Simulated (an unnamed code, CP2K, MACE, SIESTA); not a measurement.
## Wurtzite SiC, size series (200 atoms): runs against a plane-wave reference

The cell holds 200 atoms: 100 Si and 100 C. Cell: a = 15.380 Å, b = 15.380 Å, c = 10.096 Å, α = 90.0°, β = 90.0°, γ = 120.0°. It derives from SiC (wurtzite), repeated 5×5×2. Wurtzite SiC (a = 3.076 Å, c = 5.048 Å), 5 x 5 x 2 conventional cells; every coordinate displaced by a Gaussian of 0.08 Å. Then every atom was moved at random, 0.03 Å r.m.s. a Cartesian component.

Geometry: as built.

The reference, a calculation:

| Quantity | Value |
| --- | --- |
| method | Kohn-Sham DFT, PBE, PAW, plane waves (unnamed code); cutoff 420 eV, Γ point, fermi-dirac smearing of 0.05 eV; PAW set soft_2 |
| r.m.s. force component | 2.716 eV/Å |
| longest force | 11.91 eV/Å |
| gap (highest filled to lowest empty level) | 1.512 eV |
| SCF cycles | 7 |
| time | 26 s on 8 threads of Arm Neoverse V1, shared host |
| CPU time | 3 min |

Runs, in no order:
A. MACE MP-0b2 small potential: machine-learned interatomic potential MACE MP-0b2 small, trained on PBE(+U) plane-wave data
B. SIESTA PBE, DZP, shift 0.01 Ry, mesh 250 Ry: Kohn-Sham DFT, PBE, PseudoDojo 0.4.1 norm-conserving pseudopotentials (converted to PSML), numerical atomic orbitals (DZP), diagonalisation
C. CP2K PBE, DZVP-MOLOPT-SR, 337/40 Ry, OT DIIS: Kohn-Sham DFT, PBE, GTH-PBE pseudopotentials, Gaussian and plane waves, DZVP-MOLOPT-SR-GTH, orbital transformation
D. CP2K PBE, SZV-MOLOPT-SR, 337/40 Ry, OT DIIS: Kohn-Sham DFT, PBE, GTH-PBE pseudopotentials, Gaussian and plane waves, SZV-MOLOPT-SR-GTH, orbital transformation

**Question.** Rank the runs by how far their forces lie from the reference's, least first.

C, B, A, D.

```tsv
run	Δ force, r.m.s. (meV/Å)	share of r.m.s. force (%)
C. CP2K PBE, DZVP-MOLOPT-SR, 337/40 Ry, OT DIIS	37.8	1.39
B. SIESTA PBE, DZP, shift 0.01 Ry, mesh 250 Ry	151	5.56
A. MACE MP-0b2 small potential	337	12.4
D. CP2K PBE, SZV-MOLOPT-SR, 337/40 Ry, OT DIIS	828	30.5
```

Machine-learned potentials mimic data converged in k, so the reference's own k-point error enters their differences. The electronic-structure runs sample only Γ, in a cell whose shortest periodic width is 10 Å.

[Logs are printed without paths, hosts, clocks, repeated set-up lines and the standing remarks that a program may print on its own settings, such as how far it seeks lower states.]

[Hosts, paths, dates, database ids (printed as entryN), source tags and the programs' standing remarks are cut or masked in the printed files.]
